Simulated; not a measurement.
## Pb(100) / 4 layers NaF / Li(100): current against voltage

Wanted: I(V), the biased transmission and the potential profile of Pb(100) / 4 layers NaF / Li(100).

Calculated with an electronic-structure code; plane-wave DFT, PBE+D3(BJ), PAW files; relaxation of a short slab with its lowest layers held; PAW set soft_1, in the first sound run; inputs show where later runs differ.

### 1. The structure

The cell holds 16 atoms: 4 Pb, 4 F, 4 Na and 4 Li. Its edges and angles: a = 3.501 Å, b = 3.501 Å, c = 40.025 Å, α = 90.0°, β = 90.0°, γ = 90.0°. It derives from NaF and Li and Pb. Vacuum lies along c.

### 2. Relaxation of a short slab

The distances at the junction aren't known in advance. A short slab of four layers a side finds them cheaply; its lowest layers are held. D3(BJ) dispersion is added in case the barrier binds weakly; it also acts between the metal's atoms, where it tends to overbind.

File input.yaml:

```yaml
crystal:
  lattice:
    - [3.5007442523, 0.0, 0.0]
    - [0.0, 3.5007442523, 0.0]
    - [0.0, 0.0, 40.025285348]
  atoms:
    - { symbol: Pb, position: [0.5, 0.5, 0.1499052398] }
    - { symbol: Pb, position: [0.0, 0.0, 0.211751145] }
    - { symbol: Pb, position: [0.5, 0.5, 0.2735970501] }
    - { symbol: Pb, position: [0.0, 0.0, 0.3354429552] }
    - { symbol: F, position: [0.0, 0.0, 0.4078971545] }
    - { symbol: Na, position: [0.5, 0.5, 0.4078971545] }
    - { symbol: F, position: [0.5, 0.5, 0.4620813019] }
    - { symbol: Na, position: [0.0, 0.0, 0.4620813019] }
    - { symbol: F, position: [0.0, 0.0, 0.5162654493] }
    - { symbol: Na, position: [0.5, 0.5, 0.5162654493] }
    - { symbol: F, position: [0.5, 0.5, 0.5704495967] }
    - { symbol: Na, position: [0.0, 0.0, 0.5704495967] }
    - { symbol: Li, position: [0.5, 0.5, 0.642903796] }
    - { symbol: Li, position: [0.0, 0.0, 0.6869832441] }
    - { symbol: Li, position: [0.5, 0.5, 0.7310626921] }
    - { symbol: Li, position: [0.0, 0.0, 0.7751421402] }
kpoints:
  mp_grid: { grid: [7, 7, 1] }
hamiltonian:
  xc: pbe
  dispersion: d3bj
  pseudopotentials: { kind: paw, paw: { folder: soft_1 } }
scf:
  occupations: { method: fermi_dirac, width: 0.1 }
relax:
  f_tol: 0.03
  max_steps: 80
  constraints: [{ sites: [0, 1] }]
output:
  write_potential: true
  write_density: true
  volumetric_format: npy
```

Launch:

```bash
> dft run input.yaml --threads 4 --pin off --max-ram 15360MiB --backend cpu --events-out ev --progress --plain --runs-dir out
```

Numbers of over 12 decimals in the logs are rounded to 6 here.

Log:

```text
Engine: dft, aarch64-unknown-linux-gnu
Pseudopotentials: kind: paw
Pseudopotential: Pb, paw, valence charge 14, recommended cutoff 420 eV (normal), soft_1/Pb.paw
Pseudopotential: F, paw, valence charge 7, recommended cutoff 420 eV (normal), soft_1/F.paw
Pseudopotential: Na, paw, valence charge 9, recommended cutoff 420 eV (normal), soft_1/Na.paw
Pseudopotential: Li, paw, valence charge 3, recommended cutoff 420 eV (normal), soft_1/Li.paw
Functional definition: PBE
  parameter kappa = 0.804
  parameter beta = 0.066725
  exchange = pbe_x(kappa = kappa, mu = beta*pi^2/3)
  correlation = pbe_c(beta = beta)
Crystal: 16 atoms, lattice volume = 490.518 Å³
Basis set: ecut = 420 eV, 9545 PW (Γ), exchange–correlation on 48×48×540 points (8 copies of the dense FFT grid, shifted against one another)
Bands: 82, of which v1, the nominal top of the filled ones, is band 66 counted from 1 (65 counted from 0)
Symmetry: 8 space group operations
Space group: P4mm (ITA 99), of the structure as read, at distance tolerance 7.9e-5 Å
k-points: 10 of 49
Non-local potential: Pb, projectors of the file, l = 0: 2, l = 1: 2, l = 2: 2, l = 3: 1
Non-local potential: F, projectors of the file, l = 0: 2, l = 1: 2, l = 2: 1
Non-local potential: Na, projectors of the file, l = 0: 3, l = 1: 2, l = 2: 1
Non-local potential: Li, projectors of the file, l = 0: 3, l = 1: 2, l = 2: 1
PAW form: soft (Blöchl's): semilocal exchange-correlation on the pseudo side does not see the compensation charge
PAW one-centre angular grid: Pb, 590 points (default); XC on 64 Gauss nodes
PAW one-centre angular grid: F, 110 points (default); XC on 64 Gauss nodes
PAW one-centre angular grid: Na, 110 points (default); XC on 64 Gauss nodes
PAW one-centre angular grid: Li, 110 points (default); XC on 96 Gauss nodes
Initial density: superposition of atomic densities (neutral atoms: chi_scale 0, normalization atom)
Initial wavefunctions: pseudopotential atomic-orbital guess
Functional: x = pbe(κ = 0.804, μ = 0.219515), c = pbe(β = 0.066725)
SCF iter   1: F=—  HF=-57650.774269 eV  |F-HF|=—  |Δ(HF+E_count)|=         —  Δρ=5.28e-2  dr2=7.93e1  ethr=3.10e-3  ⟨swp⟩=9.4  Hψ=3639  notcnv=0  defer=6
preconditioner: auto → LDOS  [metal: Δε(μ)=0.103 eV  Ē_g=14.084 eV  σ=0.100 eV  W_gap=0.25  n_scr=94 (ndim 8)  ℏωp=15.4 eV  f_vac=0.290  D(μ)=4.28/eV (n_scr^D=16)  β→1.0]
SCF iter   2: F=—  HF=-57654.806277 eV  |F-HF|=—  |Δ(HF+E_count)|=    4.03e0  Δρ=1.12e-1  dr2=4.44e1  ethr=3.10e-3  ⟨swp⟩=4.4  Hψ=2193  notcnv=0  defer=31
SCF iter   3: F=—  HF=-57646.093831 eV  |F-HF|=—  |Δ(HF+E_count)|=    8.71e0  Δρ=3.44e-2  dr2=4.24e0  ethr=3.10e-3  ⟨swp⟩=3.0  Hψ=1627  notcnv=0  defer=34
SCF iter   4: F=—  HF=-57645.367694 eV  |F-HF|=—  |Δ(HF+E_count)|=   7.26e-1  Δρ=8.50e-3  dr2=9.46e-1  ethr=3.10e-3  ⟨swp⟩=2.0  Hψ=1525  notcnv=0  defer=38
SCF iter   5: F=—  HF=-57645.259177 eV  |F-HF|=—  |Δ(HF+E_count)|=   1.09e-1  Δρ=4.35e-3  dr2=2.63e-1  ethr=7.17e-4  ⟨swp⟩=2.6  Hψ=1144  notcnv=0  defer=40
SCF iter   6: F=—  HF=-57645.222861 eV  |F-HF|=—  |Δ(HF+E_count)|=   3.63e-2  Δρ=2.34e-3  dr2=2.33e-2  ethr=1.99e-4  ⟨swp⟩=2.3  Hψ=1222  notcnv=0  defer=39
SCF iter   7: F=—  HF=-57645.218252 eV  |F-HF|=—  |Δ(HF+E_count)|=   4.61e-3  Δρ=5.27e-4  dr2=2.11e-3  ethr=1.76e-5  ⟨swp⟩=2.0  Hψ=1328  notcnv=0  defer=37
SCF iter   8: F=—  HF=-57645.218541 eV  |F-HF|=—  |Δ(HF+E_count)|=   2.89e-4  Δρ=3.14e-4  dr2=6.39e-4  ethr=1.60e-6  ⟨swp⟩=2.0  Hψ=1332  notcnv=0  defer=37
SCF iter   9: F=—  HF=-57645.218537 eV  |F-HF|=—  |Δ(HF+E_count)|=   3.69e-6  Δρ=6.85e-5  dr2=5.17e-5  ethr=4.84e-7  ⟨swp⟩=2.0  Hψ=1118  notcnv=0  defer=37
SCF iter  10: F=-57645.218541 eV  HF=-57645.218547 eV  |F-HF|=6.08e-6  |Δ(HF+E_count)|=   1.04e-5  Δρ=5.64e-5  dr2=1.34e-5  ethr=1.70e-8  ⟨swp⟩=11.0  Hψ=7059  notcnv=0
SCF 1 converged in 10 iterations: F = -57645.218541 eV  dr2 = 1.34e-5
  greatest PAW one-centre occupation: 1.000 electrons in one spin orbital (limit 2), on the Li atom at site 15 (counted from 0), in its partial waves of l = 0
relax step   1: F+E_penalty+E_count = -57645.21854129 eV  Δ(F+E_penalty+E_count) = +0.000e0 eV  max|allowed force component| = 5.520e-1 eV/Å  Δτ_max = 0.0000 Å  (10 SCF iters, dr2 threshold 2.25e-5 eV, accepted)
Initial density: handed on by an earlier stage of this run
Initial wavefunctions: those handed on with the density
iter 1 solved again at ethr=4.42e-4 eV; its pass at ethr=3.10e-3 eV (dr2=5.83e-1 eV) is discarded
SCF iter   1: F=—  HF=-57645.447746 eV  |F-HF|=—  |Δ(HF+E_count)|=         —  Δρ=4.06e-3  dr2=5.88e-1  ethr=4.42e-4  ⟨swp⟩=1.1  Hψ=3013  notcnv=0  defer=22
preconditioner: auto → LDOS  [metal: Δε(μ)=0.141 eV  Ē_g=13.481 eV  σ=0.100 eV  W_gap=0.33  n_scr=94 (ndim 8)  ℏωp=15.4 eV  f_vac=0.303  D(μ)=4.21/eV (n_scr^D=14)  β→1.0]
SCF iter   2: F=—  HF=-57645.397183 eV  |F-HF|=—  |Δ(HF+E_count)|=   5.06e-2  Δρ=2.21e-3  dr2=3.77e-2  ethr=4.42e-4  ⟨swp⟩=2.3  Hψ=1093  notcnv=0  defer=22
SCF iter   3: F=—  HF=-57645.388810 eV  |F-HF|=—  |Δ(HF+E_count)|=   8.37e-3  Δρ=1.06e-3  dr2=4.44e-3  ethr=2.86e-5  ⟨swp⟩=2.0  Hψ=1451  notcnv=0  defer=26
SCF iter   4: F=—  HF=-57645.388114 eV  |F-HF|=—  |Δ(HF+E_count)|=   6.96e-4  Δρ=5.72e-4  dr2=1.20e-3  ethr=3.37e-6  ⟨swp⟩=2.0  Hψ=1290  notcnv=0  defer=26
SCF iter   5: F=—  HF=-57645.387875 eV  |F-HF|=—  |Δ(HF+E_count)|=   2.39e-4  Δρ=1.02e-4  dr2=9.70e-5  ethr=9.11e-7  ⟨swp⟩=2.0  Hψ=1191  notcnv=0  defer=26
SCF iter   6: F=—  HF=-57645.387894 eV  |F-HF|=—  |Δ(HF+E_count)|=   1.91e-5  Δρ=1.01e-4  dr2=3.76e-5  ethr=1.44e-8  ⟨swp⟩=11.2  Hψ=7209  notcnv=0
SCF iter   7: F=-57645.387888 eV  HF=-57645.387888 eV  |F-HF|=3.15e-7  |Δ(HF+E_count)|=   5.62e-6  Δρ=2.03e-5  dr2=3.08e-6  ethr=1.44e-8  ⟨swp⟩=10.7  Hψ=6923  notcnv=0
SCF 2 converged in 7 iterations: F = -57645.387888 eV  dr2 = 3.08e-6
relax step   2: F+E_penalty+E_count = -57645.38788796 eV  Δ(F+E_penalty+E_count) = -1.693e-1 eV  max|allowed force component| = 5.805e-1 eV/Å  Δτ_max = 0.1930 Å  (7 SCF iters, dr2 threshold 1.90e-5 eV, accepted)
iter 1 solved again at ethr=2.92e-4 eV; its pass at ethr=3.10e-3 eV (dr2=3.85e-1 eV) is discarded
SCF iter   1: F=—  HF=-57645.610813 eV  |F-HF|=—  |Δ(HF+E_count)|=         —  Δρ=3.78e-3  dr2=3.89e-1  ethr=2.92e-4  ⟨swp⟩=1.0  Hψ=2804  notcnv=0  defer=24
preconditioner: auto → LDOS  [metal: Δε(μ)=0.169 eV  Ē_g=13.528 eV  σ=0.100 eV  W_gap=0.39  n_scr=94 (ndim 8)  ℏωp=15.4 eV  f_vac=0.307  D(μ)=4.30/eV (n_scr^D=16)  β→1.0]
SCF iter   2: F=—  HF=-57645.563965 eV  |F-HF|=—  |Δ(HF+E_count)|=   4.68e-2  Δρ=2.05e-3  dr2=3.20e-2  ethr=2.92e-4  ⟨swp⟩=2.3  Hψ=1248  notcnv=0  defer=24
[...]
SCF 3 converged in 6 iterations: F = -57645.554413 eV  dr2 = 2.00e-5
relax step   3: F+E_penalty+E_count = -57645.55441275 eV  Δ(F+E_penalty+E_count) = -1.665e-1 eV  max|allowed force component| = 5.670e-1 eV/Å  Δτ_max = 0.1948 Å  (6 SCF iters, dr2 threshold 2.11e-5 eV, accepted)
[... from here on, the SCF cycles and remarks between the steps are left out ...]
relax step   4: F+E_penalty+E_count = -57645.69047684 eV  Δ(F+E_penalty+E_count) = -1.361e-1 eV  max|allowed force component| = 2.171e-1 eV/Å  Δτ_max = 0.1948 Å  (6 SCF iters, dr2 threshold 1.00e-4 eV, accepted)
relax step   5: F+E_penalty+E_count = -57645.74733233 eV  Δ(F+E_penalty+E_count) = -5.686e-2 eV  max|allowed force component| = 1.261e-1 eV/Å  Δτ_max = 0.2000 Å  (7 SCF iters, dr2 threshold 6.92e-6 eV, accepted)
relax step   6: F+E_penalty+E_count = -57645.76431934 eV  Δ(F+E_penalty+E_count) = -1.699e-2 eV  max|allowed force component| = 1.495e-1 eV/Å  Δτ_max = 0.1940 Å  (7 SCF iters, dr2 threshold 2.33e-6 eV, accepted)
relax step   7: F+E_penalty+E_count = -57645.77091039 eV  Δ(F+E_penalty+E_count) = -6.591e-3 eV  max|allowed force component| = 3.654e-2 eV/Å  Δτ_max = 0.0998 Å  (6 SCF iters, dr2 threshold 7.53e-6 eV, accepted)
relax step   8: F+E_penalty+E_count = -57645.77073225 eV  Δ(F+E_penalty+E_count) = +1.781e-4 eV  max|allowed force component| = 6.704e-2 eV/Å  Δτ_max = 0.0359 Å  (8 SCF iters, rejected (line search))
relax step   9: F+E_penalty+E_count = -57645.77091321 eV  Δ(F+E_penalty+E_count) = -2.817e-6 eV  max|allowed force component| = 3.647e-2 eV/Å  Δτ_max = 0.0000 Å  (8 SCF iters, accepted)
relax step  10: F+E_penalty+E_count = -57645.77073200 eV  Δ(F+E_penalty+E_count) = +1.812e-4 eV  max|allowed force component| = 6.714e-2 eV/Å  Δτ_max = 0.0358 Å  (8 SCF iters, rejected (line search))
relax step  11: F+E_penalty+E_count = -57645.77159587 eV  Δ(F+E_penalty+E_count) = -6.827e-4 eV  max|allowed force component| = 5.117e-3 eV/Å  Δτ_max = 0.0174 Å  (7 SCF iters, accepted)
SCF iter   1: F=—  HF=-57645.772374 eV  |F-HF|=—  |Δ(HF+E_count)|=         —  Δρ=4.14e-4  dr2=3.18e-2  ethr=1.20e-4  ⟨swp⟩=2.0  Hψ=1200  notcnv=0  defer=28
preconditioner: auto → LDOS  [metal: Δε(μ)=0.144 eV  Ē_g=13.644 eV  σ=0.100 eV  W_gap=0.34  n_scr=94 (ndim 8)  ℏωp=15.4 eV  f_vac=0.322  D(μ)=4.51/eV (n_scr^D=16)  β→1.0]
SCF iter   2: F=—  HF=-57645.771109 eV  |F-HF|=—  |Δ(HF+E_count)|=   1.27e-3  Δρ=1.43e-4  dr2=1.46e-4  ethr=2.41e-5  ⟨swp⟩=1.1  Hψ=951  notcnv=0  defer=27
SCF iter   3: F=—  HF=-57645.771168 eV  |F-HF|=—  |Δ(HF+E_count)|=   5.87e-5  Δρ=8.22e-5  dr2=5.97e-5  ethr=1.11e-7  ⟨swp⟩=2.0  Hψ=1452  notcnv=0  defer=27
SCF iter   4: F=—  HF=-57645.771819 eV  |F-HF|=—  |Δ(HF+E_count)|=   6.51e-4  Δρ=1.12e-4  dr2=4.55e-5  ethr=4.52e-8  ⟨swp⟩=2.0  Hψ=1449  notcnv=0  defer=27
SCF iter   5: F=—  HF=-57645.771809 eV  |F-HF|=—  |Δ(HF+E_count)|=   1.01e-5  Δρ=2.29e-5  dr2=2.17e-6  ethr=3.45e-8  ⟨swp⟩=2.0  Hψ=1192  notcnv=0  defer=27
SCF iter   6: F=—  HF=-57645.771809 eV  |F-HF|=—  |Δ(HF+E_count)|=   3.94e-7  Δρ=7.39e-6  dr2=4.27e-7  ethr=1.64e-9  ⟨swp⟩=2.0  Hψ=1340  notcnv=0  defer=27
SCF iter   7: F=-57645.771809 eV  HF=-57645.771810 eV  |F-HF|=4.24e-8  |Δ(HF+E_count)|=   1.46e-7  Δρ=3.70e-6  dr2=9.80e-8  ethr=7.58e-11  ⟨swp⟩=9.4  Hψ=5271  notcnv=0
SCF 12 converged in 7 iterations: F = -57645.771809 eV  dr2 = 9.80e-8
relax step  12: F+E_penalty+E_count = -57645.77180948 eV  Δ(F+E_penalty+E_count) = -2.136e-4 eV  max|allowed force component| = 3.534e-3 eV/Å  Δτ_max = 0.0379 Å  (7 SCF iters, accepted)
NSCF: frozen V_eff on 10 k-points
the band table was solved once a step of the walk had ended and its energy, with any forces and stress, was formed, with the checks that follow a solve (4299 applications of the Hamiltonian). They found nothing against the state; the energy, forces and stress were not computed again (output.eigenvalues in the input reference)
WARN: The output density's exchange-correlation potential varies sharply where the density is thin. Do not read a vacuum level from v_tot or v_xc, or from such a field of the output density. On a cell that repeats whose density bears no net charge and no dipole along the vacuum's axis use v_es (v_loc + v_h of the components); under efield.dipole_correction with no amplitude use v_es + v_field, which holds any externa [...]
SCF converged after 7 iterations
Free energy (F): -57645.771809 eV
Harris-Foulkes:  -57645.771810 eV  (|F-HF|=4.24e-8)
Internal energy: -57645.620522 eV  (E = F + TS)
E sigma→0 (E₀):  -57645.696166 eV
Entropy (-TS):   -0.151287 eV (-9.455 meV/atom)
Fermi energy:    2.961685 eV
--- Per-component energies (eV) ---
  E_band       = -2075.775877
  E_kinetic    = 2480.019671
  E_local      = -175863.275423  (includes V_loc(G=0)·N_el)
  E_nonlocal   = 2602.565885
  E_hartree    = 85859.725871
  E_xc         = -1314.754680
  E_vxc        = -1182.685200  (∫ρ·V_xc dr)
  E_paw        = -43660.457097  (= ΣΔE_a)
  E_vpaw       = -1831.953943  (= ΣTr[D̂ρ^β])
  E_aug_tail   = 0.003592  (compensation charges beyond the density's cutoff)
  E_ewald      = 72253.668782
  E_disp       = -3.117124  (pairwise vdW)
  E_smearing   = -0.151287  (= −TS)
  E_closure    = 0.000000  (closes the sum)
  Σ components = -57645.771809   (vs F -57645.771809, Δ=0.00e0)
--- Forces (eV/Å), atoms counted from 1 ---
  atom   1  Pb     0.00000000     0.00000000     0.09370589
  atom   2  Pb    -0.00000000     0.00000000    -0.08667800
  atom   3  Pb     0.00000000     0.00000000     0.00156669
  atom   4  Pb     0.00000000     0.00000000     0.00008057
  atom   5  F      0.00000000    -0.00000000     0.00086383
  atom   6  Na     0.00000000    -0.00000000     0.00020583
  atom   7  F     -0.00000000     0.00000000    -0.00188178
  atom   8  Na     0.00000000     0.00000000     0.00042051
  atom   9  F     -0.00000000    -0.00000000    -0.00160477
  atom  10  Na     0.00000000     0.00000000     0.00092232
  atom  11  F     -0.00000000     0.00000000    -0.00353422
  atom  12  Na    -0.00000000     0.00000000    -0.00139766
  atom  13  Li    -0.00000000     0.00000000    -0.00219508
  atom  14  Li    -0.00000000    -0.00000000    -0.00201614
  atom  15  Li     0.00000000    -0.00000000     0.00199643
  atom  16  Li    -0.00000000     0.00000000    -0.00041395
  max |Σ_I F_I| component: 4.05e-5 eV/Å
--- Band table (eV; the first three rows and the last of 10) ---
  k-point 0: bands = [... 62 lower, 0.9457, 2.2353, 2.6688, 3.9902, 4.4253, 4.9420, 5.3599, 5.3599, ... 12 higher]
  k-point 1: bands = [... 62 lower, 1.1449, 2.0652, 2.8808, 3.3509, 3.8576, 4.3061, 4.9938, 5.1985, ... 12 higher]
  k-point 2: bands = [... 62 lower, 0.6667, 1.7154, 1.7552, 2.2086, 3.4011, 3.9675, 4.1028, 4.3155, ... 12 higher]
  k-point 9: bands = [... 62 lower, 1.0682, 1.1415, 1.9924, 2.7295, 2.8986, 3.1450, 3.5308, 4.1103, ... 12 higher]
--- Relaxed structure (12 steps of the walk, 10 accepted, 0 SCFs on fresh bases) ---
  F+E_penalty+E_count = -57645.77180948 eV   max|allowed force component| = 3.534e-3 eV/Å
  atoms:
    - { symbol: Pb, position: [0.5, 0.5, 0.149905] }
    - { symbol: Pb, position: [0.0, 0.0, 0.211751] }
    - { symbol: Pb, position: [0.5, 0.5, 0.277363] }
    - { symbol: Pb, position: [5.468811979515826e-18, 0, 0.337905] }
    - { symbol: F, position: [1.6555910504804232e-17, 0, 0.415350] }
    - { symbol: Na, position: [0.5, 0.5, 0.412999] }
    - { symbol: F, position: [0.5, 0.5, 0.471643] }
    - { symbol: Na, position: [1.8633169975648024e-17, 0.0, 0.470469] }
    - { symbol: F, position: [2.7489208411823402e-17, 0.0, 0.528640] }
    - { symbol: Na, position: [0.5, 0.5, 0.526946] }
    - { symbol: F, position: [0.5, 0.5, 0.585488] }
    - { symbol: Na, position: [3.024219345450957e-17, 0.0, 0.584064] }
    - { symbol: Li, position: [0.5, 0.5, 0.631259] }
    - { symbol: Li, position: [-2.918588626729307e-17, 0.0, 0.673845] }
    - { symbol: Li, position: [0.5, 0.5, 0.709596] }
    - { symbol: Li, position: [-5.1669470796193725e-17, 0.0, 0.751882] }
```

Elapsed: 3.4 min, on 4 threads of Arm Neoverse N1, shared host; peak memory 1.2 GiB.

Relaxation path:

```tsv
step	energy less that of the first step (eV)	largest force component (eV/Å)
1	0.0000	0.5520
2	-0.1693	0.5805
3	-0.3359	0.5670
4	-0.4719	0.2171
5	-0.5288	0.1261
6	-0.5458	0.1495
7	-0.5524	0.0365
8	-0.5522	0.0670
9	-0.5524	0.0365
10	-0.5522	0.0671
11	-0.5531	0.0051
12	-0.5533	0.0035
```

Relaxation steps 8, 10 were tried and not accepted.

Forces are held to the 8 operations that the run works with; a distortion that breaks them can't arise in this run.

The atoms that moved most (Å):

```tsv
atom	dx	dy	dz	length
Li16	0.000	0.000	-0.931	0.931
Li15	0.000	0.000	-0.859	0.859
F11	0.000	0.000	0.602	0.602
Na12	0.000	0.000	0.545	0.545
Li14	0.000	0.000	-0.526	0.526
F9	0.000	0.000	0.495	0.495
Li13	0.000	0.000	-0.466	0.466
Na10	0.000	0.000	0.427	0.427
```

Numbers from this step:

```yaml
free_energy: -57645.7718 eV
energy_at_zero_smearing: -57645.6962 eV
fermi_energy: 2.962 eV
```

One spacing between layers goes from 2.90 Å at the start to 1.83 Å. The largest force component on a free atom ends at 0.0035 eV/Å, under the tolerance of 0.03, after 12 steps.

(Part 1 of 2 ends here.)

[Logs are printed without paths, hosts, clocks, repeated set-up lines and the standing remarks that a program may print on its own settings, such as how far it seeks lower states.]

[Hosts, paths, dates, database ids (printed as entryN), source tags and the programs' standing remarks are cut or masked in the printed files.]
